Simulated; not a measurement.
# Magnetic state of free-standing triangular Fe monolayer from several starts

Does free-standing triangular Fe monolayer prefer parallel or opposed moments?

Method: PBE; plane-wave spin-polarised DFT, collinear, PAW, relaxation of atoms; PAW set soft_1.

This is a report of a sequence of runs, with most program output left out.

### 1. The structure

The cell holds 1 atom: 1 Fe. Its edges and angles: a = 2.822 Å, b = 2.822 Å, c = 14.000 Å, α = 90.0°, β = 90.0°, γ = 120.0°. model lattice. Vacuum lies along c.

### 2. Coarse relaxation

input.yaml reads:

```yaml
crystal:
  lattice:
    - [2.822, 0.0, 0.0]
    - [-1.411, 2.443924, 0.0]
    - [0.0, 0.0, 14.0]
  atoms:
    - { symbol: Fe, position: [0.0, 0.0, 0.5], spin: 2.8 }
magnetization:
  spin_polarized: true
kpoints:
  mp_grid: { grid: [12, 12, 1] }
hamiltonian:
  xc: pbe
  pseudopotentials: { kind: paw, paw: { folder: soft_1 } }
scf:
  occupations: { method: fermi_dirac, width: 0.05 }
  lower_state_search: "off"
relax:
  adjacent_minimum: "off"
  f_tol: 0.05
  max_steps: 40
```

Run with:

```
> dft run input.yaml --threads 4 --pin off --max-ram 8192MiB --backend cpu --events-out ev --progress --plain --runs-dir out
```

It took 1.3 s on 4 threads of Arm Neoverse V2, shared host; peak memory 0.32 GiB.

The forces vanish from the start, and no atom moves.

### 3. Relaxation

input.yaml, the sections that differ from step 2:

```yaml
crystal:
  lattice:
    - [2.82200018, 0.0, 0.0]
    - [-1.41100009, 2.44392384, 0.0]
    - [0.0, 0.0, 14.0]
  atoms:
    - { symbol: Fe, position: [0.0, 0.0, 0.5], spin: 2.8 }
kpoints:
  mp_grid: { grid: [18, 18, 1] }
relax:
  adjacent_minimum: "off"
  f_tol: 0.01
  max_steps: 60
# magnetization, hamiltonian, scf: as in step 2
```

Elapsed: 1.7 s, on 4 threads; peak memory 0.36 GiB; 5.8 s of CPU time.

The forces vanish from the start, and no atom moves.

### 4. Order 1, typed as ferro +

The first start has every moment pointing the same way.

input.yaml: that of step 3 with these lines changed.

```diff
@@ -17,5 +17,6 @@
   lower_state_search: "off"
-relax:
-  adjacent_minimum: "off"
-  f_tol: 0.01
-  max_steps: 60
+checkpoint:
+  write: ground.run
+  compress: false
+  write_wavefunctions: false
+  write_every: 100000
```

Run time: 2 s. Hardware: 4 threads; peak memory 0.35 GiB; 6.8 s of CPU time.

Site moment by atom:

```
atom  site moment (μB)
 Fe1              3.10
```

The run ends ferromagnetic, with moments up to 3.10 μB.

### 5. Start 2: antiferro q=(0,1/2,0) +−

Wavevectors q are in fractions of the reciprocal vectors of the first cell as typed.

Opposed moments come next; the k mesh has the same density, so that energies compare.

This order needs a doubled cell of 2 atoms.

input.yaml, the sections that differ from step 4:

```yaml
crystal:
  lattice:
    - [2.82200018, 0.0, 0.0]
    - [-2.82200018, 4.88784768, 0.0]
    - [0.0, 0.0, 14.0]
  atoms:
    - { symbol: Fe, position: [0.0, 0.0, 0.5], spin: 2.8 }
    - { symbol: Fe, position: [0.0, 0.5, 0.5], spin: -2.8 }
kpoints:
  mp_grid: { grid: [18, 9, 1] }
# magnetization, hamiltonian, scf, checkpoint: as in step 4
```

Run time: 3.4 s. Hardware: 4 threads; peak memory 0.6 GiB; 13 s of CPU time.

Site moment by atom:

```
atom  site moment (μB)
 Fe1              3.14
 Fe2             -3.14
```

The run ends antiferromagnetic, with moments up to 3.14 μB, 155 meV an atom above the first run in free energy.

### 6. Energies of the orders

Lowest of the starts tried; no proof of the ground state. Ranking, by row:

```
             typed order        final state  order kept  energy over the lowest (meV an atom)  energy (meV a magnetic atom)  largest moment (μB)  net moment (μB a cell)  atoms
                 ferro +      ferromagnetic         yes                                     0                             0                3.095                   3.074      1
antiferro q=(0,1/2,0) +-  antiferromagnetic         yes                                 155.1                         155.1                3.138                       0      2
```

### 7. Results

| Property | Result |
| --- | --- |
| lowest state found | ferromagnetic (typed ferro +) |
| largest site moment in that state | 3.10 μB |
| net moment a cell in that state | 3.07 μB |
| next state | antiferromagnetic, 155 meV a magnetic atom higher |

In words: Of the runs that finished, the ferromagnetic state from the start «ferro +» lies lowest, with moments up to 3.10 μB, 155 meV a magnetic atom below the next, an antiferromagnetic state. The moments on Fe change by no more than 2 % between the orders, so they keep their size.

To bear in mind: Only free energies at a smearing of 0.05 eV are compared; with states at the Fermi level the differences shift at zero width. Only 2 distinct end states were reached, which is no proof of the ground state: further patterns and wavevectors are not in the ranking. The program's own search for lower states was off in the run that this rests on.

[Logs and program files are shortened in this print: banners, set-up blocks, solver, clock and traceback lines can be left out without a mark of their own.]

[Logs are printed without paths, hosts, clocks, repeated set-up lines and the standing remarks that a program may print on its own settings, such as how far it seeks lower states.]

[Hosts, paths, dates, database ids (printed as entryN), source tags and the programs' standing remarks are cut or masked in the printed files.]

[Where a cell is said to come from a database of computed structures, the database is the Materials Project.]
